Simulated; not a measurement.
# 1T-HgBr2 monolayer in a perpendicular field, part 2 of 2

What dipole does a perpendicular field induce in the 1T-HgBr2 monolayer, and does the gap follow? A positive field points along +c.

Plane-wave DFT, PBE-D3(BJ), built-in PAW (set soft_1); PAW set soft_1.

So far, gap on the k-mesh (eV): step 2 (relaxation) 2.10.

### 3. Single point, field 0

A sawtooth potential applies the field, turning back in the middle of the vacuum. With the dipole correction the typed value is the field outside the slab. The induced dipole is small, so the SCF threshold is tight.

The cell differs from the one that the last finished run ended in (c 36.844 → 21.219 Å).

input.yaml reads:

```yaml
crystal:
  lattice:
    - [4.0608466451, 0.0, 0.0]
    - [-2.0304233225, 3.5167963555, 0.0]
    - [0.0, 0.0, 21.2193301569]
  atoms:
    - { symbol: Br, position: [0.6666666667, 0.3333333333, 0.4241415697] }
    - { symbol: Hg, position: [0.0, 0.0, 0.5] }
    - { symbol: Br, position: [0.3333333333, 0.6666666667, 0.5758584303] }
kpoints:
  mp_grid: { grid: [18, 18, 1] }
  band_path:
    path: [[0, 0, 0], [0.5, 0, 0], [0.33333333, 0.33333333, 0], [0, 0, 0]]
    npoints: 16
hamiltonian:
  xc: pbe
  dispersion: d3bj
  pseudopotentials: { kind: paw, paw: { folder: soft_1 } }
scf:
  occupations: { method: fermi_dirac, width: 0.02585 }
  convergence: { dr2_threshold: 1.0e-10 }
efield:
  axis: 3
  dipole_correction: true
  ramp_position: 0.97
  ramp_width: 0.06
  amplitude: 0
output:
  dos: { projected: true, e_range: [-6, 5] }
  write_potential: true
  write_density: true
  volumetric_format: npy
  elf: true
```

The run is started by

```sh
$ dft run input.yaml --threads 2 --pin off --max-ram 3072MiB --backend cpu --events-out ev --progress --plain --runs-dir out
```

Numbers of over 12 decimals in the logs are rounded to 6 here.

Log:

```text
[...]
Crystal: 3 atoms, lattice volume = 303.037 Å³
Basis set: ecut = 420 eV, 5915 PW (Γ)
Bands: 21, of which v1, the nominal top of the filled ones, is band 17 counted from 1 (16 counted from 0)
Symmetry: 6 space group operations
k-points: 37 of 324 (time reversal used)
[...]
SCF iter   1: F=—  HF=-19384.368579 eV  |F-HF|=—  |Δ(HF+E_count)|=         —  Δρ=1.54e-2  dr2=1.83e0  ethr=3.10e-3  p=0.000 e·Å  D=1.47e-14 V/Å  ΔV_dip=-0.00 eV  dr2_dipole=2.09e-8  V_vac-E_F(+/−)=5.49/5.49 eV  ⟨swp⟩=10.3  Hψ=4926  notcnv=0
efield: sawtooth ramp at fractional position 0.9700 (set: `efield.ramp_position`, or a place that a band, a saddle search or an elastic batch's reference lends), width 0.0600; the density the first Hamiltonian is built on has a dipole p = 0.000 e·Å; the dipole correction subtracts the counter field D = 1.47e-14 V/Å, which shifts the + side's vacuum level by -0.00 eV against the − side's; the planar-averaged density in the ramp window peaks in size at 2.7e-6 e/Å³
[...]
SCF iter   2: F=—  HF=-19383.860502 eV  |F-HF|=—  |Δ(HF+E_count)|=   5.08e-1  Δρ=6.31e-3  dr2=8.24e-2  ethr=3.10e-3  p=0.000 e·Å  D=3.97e-5 V/Å  ΔV_dip=-0.00 eV  dr2_dipole=5.34e-8  V_vac-E_F(+/−)=5.91/5.91 eV  ⟨swp⟩=3.1  Hψ=1749  notcnv=0
[...]
SCF iter  10: F=-19383.843631 eV  HF=-19383.843631 eV  |F-HF|=3.27e-11  |Δ(HF+E_count)|=  6.37e-10  Δρ=8.04e-8  dr2=2.12e-11  ethr=1.00e-12  p=0.000 e·Å  D=2.79e-8 V/Å  ΔV_dip=-0.00 eV  dr2_dipole=1.61e-13  V_vac-E_F(+/−)=5.84/5.84 eV  ⟨swp⟩=4.8  Hψ=2428  notcnv=0
SCF 1 converged in 10 iterations: F = -19383.843631 eV  dr2 = 2.12e-11
[...]
NSCF: frozen V_eff on 49 k-points
efield: sawtooth ramp at fractional position 0.9700 (kept from the solve that this one continues, or follows in the run), width 0.0600; the density the first Hamiltonian is built on has a dipole p = 0.000 e·Å; the dipole correction subtracts the counter field D = 2.79e-8 V/Å, which shifts the + side's vacuum level by -0.00 eV against the − side's; the planar-averaged density in the ramp window peaks in size at 2.6e-6 e/Å³
WARN: The output density's exchange-correlation potential varies sharply where the density is thin. Do not read a vacuum level from v_tot or v_xc, or from such a field of the output density. On a cell that repeats whose density bears no net charge and no dipole along the vacuum's axis use v_es (v_loc + v_h of the components); under efield.dipole_correction with no amplitude use v_es + v_field, which holds any externa [...]
SCF converged after 10 iterations
Free energy (F): -19383.843631 eV
[...]
Internal energy: -19383.843631 eV  (E = F + TS)
E sigma→0 (E₀):  -19383.843631 eV
Fermi energy:    -2.430363 eV
Dipole field:    D = -0.000000 V/Å  (p = -0.000001 e·Å, saw-weighted, corrected)
Work function:   Φ+ = 5.8449 eV   Φ− = 5.8449 eV
Levels:          The Fermi level and band energies are counted from a zero that moves with the ramp; work functions are not
[...]
--- Band table (eV; the first three rows and the last of 37) ---
  k-point 0: bands = [... 13 lower, -4.2522, -4.2522, -3.5068, -3.5068, -1.4073, 1.5603, 3.0723, 3.1217]
  k-point 1: bands = [... 13 lower, -4.3318, -4.2706, -3.5929, -3.5177, -1.3253, 1.6819, 3.0731, 3.1545]
  k-point 2: bands = [... 13 lower, -4.4988, -4.3269, -3.8141, -3.5451, -1.1277, 1.9970, 3.0449, 3.2523]
  k-point 36: bands = [... 13 lower, -5.6490, -5.5333, -3.9567, -3.9567, -0.6901, 3.5830, 3.5830, 5.1382]
```

It took 19 s on 2 threads of Arm Neoverse V1, shared host; peak memory 0.6 GiB; 37 s of CPU time.

This step gave:

| Quantity | Value |
| --- | --- |
| dipole along the normal | -6.88e-7 e·Å |
| gap along the path | 2.099 eV |
| smallest direct gap along the path | 2.099 eV |
| ionisation energy, upper face | 6.921 eV |
| electron affinity, upper face | 4.822 eV |
| gap, the smaller of path and mesh | 2.099 eV |

Running mean over a fixed 2.5 Å (it still follows the layers) of the planar mean; the ramp of the sawtooth is left out. Electron's electrostatic potential energy less the Fermi level against z:

z (Å), electron's electrostatic potential energy less the Fermi level (eV) and a bar from the least value:
```
      3.0       5.84 ##############################
      3.5       5.84 ##############################
      4.0       5.84 ##############################
      4.5       5.84 ##############################
      5.0       5.84 ##############################
      5.5       5.84 ##############################
      6.0       5.82 ##############################
      6.5       5.75 ##############################
      7.0       5.36 #############################
      7.5       3.93 #########################
      8.0       1.67 ##################
      8.5      -0.18 #############
      9.0      -1.94 ########
      9.5      -3.94 ##
     10.0      -4.64 
     10.5      -4.07 ##
     11.0      -4.40 #
     11.5      -4.51 
     12.0      -2.86 #####
     12.5      -0.89 ###########
     13.0       0.77 ###############
     13.5       2.96 ######################
     14.0       4.91 ###########################
     14.5       5.65 #############################
     15.0       5.80 ##############################
     15.5       5.84 ##############################
     16.0       5.84 ##############################
     16.5       5.84 ##############################
     17.0       5.84 ##############################
     17.5       5.84 ##############################
     18.0       5.84 ##############################
```

The density of states has structure finer than the step of the table below, so its rows give means over 0.25 eV, whole bins alone (the curve runs from -6 to 3.02 eV). Peaks (eV: height): -4.900: 19.4, -2.690: 9.90, -2.060: 7.75, -1.560: 9.90, -1.370: 16.4, -1.230: 9.51, 1.720: 9.69.

Table of density of states by energy, zero at the Fermi level of the run, which the smearing sets inside the gap; means over each step:

energy (eV), density of states (states/eV a cell) and a bar:
```
    -5.25        0.0 
    -5.00        5.5 ####################
    -4.75        2.3 #########
    -4.50        0.4 #
    -4.25        0.0 
    -4.00        0.0 
    -3.75        1.5 #####
    -3.50        2.1 ########
    -3.25        2.0 #######
    -3.00        2.8 ##########
    -2.75        5.5 ####################
    -2.50        4.3 ################
    -2.25        3.2 ###########
    -2.00        2.8 ##########
    -1.75        1.2 ####
    -1.50        8.2 ##############################
    -1.25        6.2 #######################
    -1.00        0.3 #
    -0.75        0.0 
    -0.50        0.0 
    -0.25        0.0 
     0.00        0.0 
     0.25        0.0 
     0.50        0.0 
     0.75        0.0 
     1.00        0.1 
     1.25        1.0 ####
     1.50        3.3 ############
     1.75        3.6 #############
     2.00        0.0
```

Projected DOS per atom over height of the atomic layer and energy from the Fermi level. Layers: Br Hg Br from below.

Ten even steps from '0' (0.00 states/eV) to '9' (2.90 states/eV), each cell a mean:
```
000
000
000
373
010
000
000
000
000
000
929
515
505
707
505
303
202
000
010
363
000
000
```
Columns: height of the atomic layer (Å) from 9 to 12.2; rows upwards: energy from the Fermi level (eV) from -5.96 to 2.95.

The electronic bands at the labelled points (eV, zero at the Fermi level of the run, which the smearing sets inside the gap):

| point | band 14 | band 15 | band 16 | band 17 | band 18 | band 19 | band 20 | band 21 |
| --- | --- | --- | --- | --- | --- | --- | --- | --- |
| Γ | -1.82 | -1.82 | -1.08 | -1.08 | 1.02 | 3.99 | 5.50 | 5.55 |
| halfway | -2.30 | -2.19 | -1.67 | -1.18 | 1.65 | 4.80 | 5.95 | 6.18 |
| M | -2.70 | -2.62 | -1.37 | -1.21 | 1.27 | 4.71 | 6.69 | 7.15 |
| halfway | -2.92 | -2.75 | -1.49 | -1.39 | 1.55 | 5.34 | 6.50 | 7.02 |
| K | -3.22 | -3.10 | -1.53 | -1.53 | 1.74 | 6.01 | 6.01 | 7.57 |
| halfway | -2.74 | -2.16 | -1.50 | -1.45 | 1.74 | 5.39 | 5.67 | 6.42 |
| Γ | -1.82 | -1.82 | -1.08 | -1.08 | 1.02 | 3.99 | 5.50 | 5.55 |

Electrostatic potential energy in the ca plane at fractional y = 0.000, with atoms of Hg within 0.2 Å of it. With pseudopotentials it is smooth inside the atoms' cores, unlike the true potential.

Ten even steps from '0' (-33 eV) to '9' (3 eV), each cell a mean:
```
99999999999999999999971000058999999999999999
99999999999999999999985100278999999999999999
99999999999999999999988655789999999999999999
99999999999999999999998888899999999999999999
99999999999999999998889999998889999999999999
99999999999999999998889999988889999999999999
99999999999999999998889999998899999999999999
99999999999999999999998777889999999999999999
99999999999999999999986312589999999999999999
99999999999999999999973000068999999999999999
99999999999999999999971000048999999999999999
```
Columns run along c (16.0 Å, from fractional 0.09 to 0.84 of the cell; values clipped at the 3rd and 97th percentile), rows up along a (4.1 Å). Atoms in or near the plane, at fractional coordinates: Hg at (0.50, 0.00).

ELF in the ca plane at fractional y = 0.000, with atoms of Hg within 0.2 Å of it. It is the smooth field of the valence electrons, not physical close to the nuclei.

Ten even steps from '0' (0.00) to '9' (0.77), each cell a mean:
```
00000000000000000000135687642000000000000000
00000000000000000001123565421110000000000000
00000000000000001234322343223443100000000000
00000000000000013578752121246876420000000000
00000000000000024799985101379998631000000000
00000000000000125799985201379998631000000000
00000000000000024689873111258987531000000000
00000000000000002456532222224664310000000000
00000000000000000112223455322221000000000000
00000000000000000000124666531100000000000000
00000000000000000000135698642100000000000000
```
Columns run along c (16.0 Å, from fractional 0.09 to 0.84 of the cell), rows up along a (4.1 Å). Atoms in or near the plane, at fractional coordinates: Hg at (0.50, 0.00).

Valence density in the ca plane at fractional y = 0.000, with atoms of Hg within 0.2 Å of it. It is the smooth field of the valence electrons, not physical close to the nuclei.

Values in units of 1e0 e/Å³, 6 rows by 16 columns, each cell a mean:
```
0.0 0.0 0.0 0.0 0.0 0.0 0.0 0.1 4.9 4.9 0.1 0.0 0.0 0.0 0.0 0.0
0.0 0.0 0.0 0.0 0.0 0.0 0.0 0.1 0.5 0.5 0.1 0.0 0.0 0.0 0.0 0.0
0.0 0.0 0.0 0.0 0.0 0.0 0.1 0.3 0.1 0.1 0.3 0.1 0.0 0.0 0.0 0.0
0.0 0.0 0.0 0.0 0.0 0.0 0.1 0.2 0.1 0.1 0.2 0.1 0.0 0.0 0.0 0.0
0.0 0.0 0.0 0.0 0.0 0.0 0.0 0.1 1.1 1.1 0.1 0.0 0.0 0.0 0.0 0.0
0.0 0.0 0.0 0.0 0.0 0.0 0.0 0.2 6.7 6.7 0.2 0.0 0.0 0.0 0.0 0.0
```
Columns run along c (16.0 Å, from fractional 0.09 to 0.84 of the cell), rows up along a (4.1 Å). Atoms in or near the plane, at fractional coordinates: Hg at (0.50, 0.00).

The gap is 2.10 eV, with the valence edge 6.92 eV and the conduction edge 4.82 eV under the upper vacuum level. Spin-orbit coupling, left out in this run, matters for the bands of elements this heavy.

### 4. Atoms held, field 0.1 V/Å

Changes to input.yaml since step 3:

```diff
@@ -24,7 +24,6 @@
   dipole_correction: true
-  ramp_position: 0.97
-  ramp_width: 0.06
-  amplitude: 0
+  ramp_position: 0.9482
+  ramp_width: 0.1037
+  amplitude: 0.1
 output:
-  dos: { projected: true, e_range: [-6, 5] }
   write_potential: true
@@ -32,2 +31 @@
   volumetric_format: npy
-  elf: true
```

Log:

```text
[...]
Crystal: 3 atoms, lattice volume = 303.037 Å³
Basis set: ecut = 420 eV, 5915 PW (Γ)
Bands: 21, of which v1, the nominal top of the filled ones, is band 17 counted from 1 (16 counted from 0)
Symmetry: 6 space group operations
k-points: 37 of 324 (time reversal used)
[...]
--- Band table (eV; the first three rows and the last of 37) ---
  k-point 0: bands = [... 13 lower, -4.2531, -4.2531, -3.5069, -3.5069, -1.4080, 1.5585, 2.8097, 3.3464]
  k-point 1: bands = [... 13 lower, -4.3326, -4.2715, -3.5930, -3.5178, -1.3259, 1.6798, 2.8325, 3.3583]
  k-point 2: bands = [... 13 lower, -4.4986, -4.3278, -3.8142, -3.5453, -1.1283, 1.9937, 2.8835, 3.3575]
  k-point 36: bands = [... 13 lower, -5.6482, -5.5337, -3.9629, -3.9511, -0.6905, 3.5801, 3.5836, 5.1355]
[key lines of the parts left out:]
SCF converged after 11 iterations
Free energy (F): -19383.845532 eV
Fermi energy:    -2.430757 eV
Dipole field:    D = 0.022698 V/Å  (p = 0.038012 e·Å, saw-weighted, corrected)
```

The job ended after 18 s (2 threads; peak memory 0.59 GiB).

The dipole is 0.0380 e·Å, and the gap 2.099 eV.

### 5. Single point, field -0.1 V/Å

Changes to input.yaml since step 4:

```diff
@@ -26,3 +26,3 @@
   ramp_width: 0.1037
-  amplitude: 0.1
+  amplitude: -0.1
 output:
```

Log:

```text
[...]
Crystal: 3 atoms, lattice volume = 303.037 Å³
Basis set: ecut = 420 eV, 5915 PW (Γ)
Bands: 21, of which v1, the nominal top of the filled ones, is band 17 counted from 1 (16 counted from 0)
Symmetry: 6 space group operations
k-points: 37 of 324 (time reversal used)
[...]
--- Band table (eV; the first three rows and the last of 37) ---
  k-point 0: bands = [... 13 lower, -4.2529, -4.2529, -3.5067, -3.5067, -1.4078, 1.5586, 2.8098, 3.3465]
  k-point 1: bands = [... 13 lower, -4.3324, -4.2713, -3.5928, -3.5177, -1.3258, 1.6800, 2.8326, 3.3585]
  k-point 2: bands = [... 13 lower, -4.4984, -4.3276, -3.8140, -3.5451, -1.1282, 1.9939, 2.8837, 3.3577]
  k-point 36: bands = [... 13 lower, -5.6480, -5.5336, -3.9627, -3.9509, -0.6904, 3.5803, 3.5837, 5.1357]
[key lines of the parts left out:]
SCF converged after 11 iterations
Free energy (F): -19383.845532 eV
Fermi energy:    -2.430593 eV
Dipole field:    D = -0.022698 V/Å  (p = -0.038013 e·Å, saw-weighted, corrected)
```

Wall time 18 s (2 threads); peak memory 0.59 GiB.

The dipole is -0.0380 e·Å, and the gap 2.099 eV.

### 6. Response, atoms held

This step: plane-wave DFT, PBE-D3(BJ), built-in PAW (set soft_1); response to a field along the normal, atoms held; PAW set soft_1.

The dipoles give the slope, and the difference of two potentials shows where the field is screened.

Numbers from this step:

* equivalent conductor thickness p/(ε₀AE): 4.816 Å
* distance between the outer atoms: 3.219 Å

Dipole of the cell against applied field:

| applied field (V/Å) | dipole of the cell (e·Å) |
| --- | --- |
| -0.1000 | -0.0380 |
| 0.0000 | -6.9e-7 |
| 0.1000 | 0.0380 |

Local field over the applied field, running mean. From the potentials at -0.1 and 0.1 V/Å; running mean over 2.5 Å. Local field over applied field against z:

| z (Å) | local field over applied field |
| --- | --- |
| 4.5 | 0.999 |
| 5.0 | 0.998 |
| 5.5 | 0.992 |
| 6.0 | 0.977 |
| 6.5 | 0.934 |
| 7.0 | 0.841 |
| 7.5 | 0.697 |
| 8.0 | 0.529 |
| 8.5 | 0.361 |
| 9.0 | 0.225 |
| 9.5 | 0.149 |
| 10.0 | 0.121 |
| 10.5 | 0.110 |
| 11.0 | 0.115 |
| 11.5 | 0.132 |
| 12.0 | 0.184 |
| 12.5 | 0.296 |
| 13.0 | 0.454 |
| 13.5 | 0.625 |
| 14.0 | 0.783 |
| 14.5 | 0.901 |
| 15.0 | 0.963 |
| 15.5 | 0.987 |
| 16.0 | 0.996 |
| 16.5 | 0.999 |
| 17.0 | 1.000 |

Electrons, planar mean, per unit field. Table of induced electron density by z:

| z (Å) | induced electron density (e/Å³ per V/Å) |
| --- | --- |
| 4.5 | 2.4e-6 |
| 5.0 | 8.7e-6 |
| 5.5 | 3.1e-5 |
| 6.0 | 1.0e-4 |
| 6.5 | 3.1e-4 |
| 7.0 | 8.8e-4 |
| 7.5 | 0.00212 |
| 8.0 | 0.00343 |
| 8.5 | 0.00219 |
| 9.0 | 9.2e-4 |
| 9.5 | 2.0e-4 |
| 10.0 | -6.4e-4 |
| 10.5 | -2.9e-4 |
| 11.0 | 6.5e-4 |
| 11.5 | 3.5e-4 |
| 12.0 | -7.1e-4 |
| 12.5 | -0.00141 |
| 13.0 | -0.00325 |
| 13.5 | -0.00282 |
| 14.0 | -0.00132 |
| 14.5 | -5.0e-4 |
| 15.0 | -1.7e-4 |
| 15.5 | -5.2e-5 |
| 16.0 | -1.5e-5 |
| 16.5 | -4.3e-6 |
| 17.0 | -1.2e-6 |

The smaller of the gaps on the path and on the k-mesh, counted as 0 under 0.03 eV. The gap stays at 2.10 eV for applied field from -0.1 to 0.1 V/Å.

By hand: between -0.1 and 0.1 V/Å the dipole changes by 0.07603 e·Å, a slope of 0.3801 e·Å²/V. A perfect conductor of thickness t has p = ε₀AEt, so t = 180.95 × 0.3801 / 14.281 = 4.82 Å (e/ε₀ = 180.95 V·Å, A in Å²).

The induced dipole is that of a conductor 4.82 Å thick.

### 7. Outcome

| Property | Result |
| --- | --- |
| gap without field | 2.10 eV |
| ionisation energy, upper face | 6.92 eV |
| electron affinity, upper face | 4.82 eV |
| equivalent conductor thickness, atoms held | 4.82 Å |

What this shows: The induced dipole equals that of a perfect conductor 4.82 Å thick, while the outer atoms lie 3.22 Å apart; an out-of-plane ε follows only once a thickness t is chosen, by 1 − 1/ε = 4.82 Å / t. The gap stays within 0.01 eV of 2.10 eV over the fields run, up to 0.1 V/Å in size. Semilocal functionals give gaps that are too small, and excitons are not included. Spin-orbit coupling is left out, which matters for the bands of elements this heavy.

[Logs are printed without paths, hosts, clocks, repeated set-up lines and the standing remarks that a program may print on its own settings, such as how far it seeks lower states.]

[Hosts, paths, dates, database ids (printed as entryN), source tags and the programs' standing remarks are cut or masked in the printed files.]

[Maps of the electrostatic potential energy from the program leave out the sawtooth potential of an applied field or a dipole correction, so their vacuum need not be flat; planar profiles and work functions include it.]
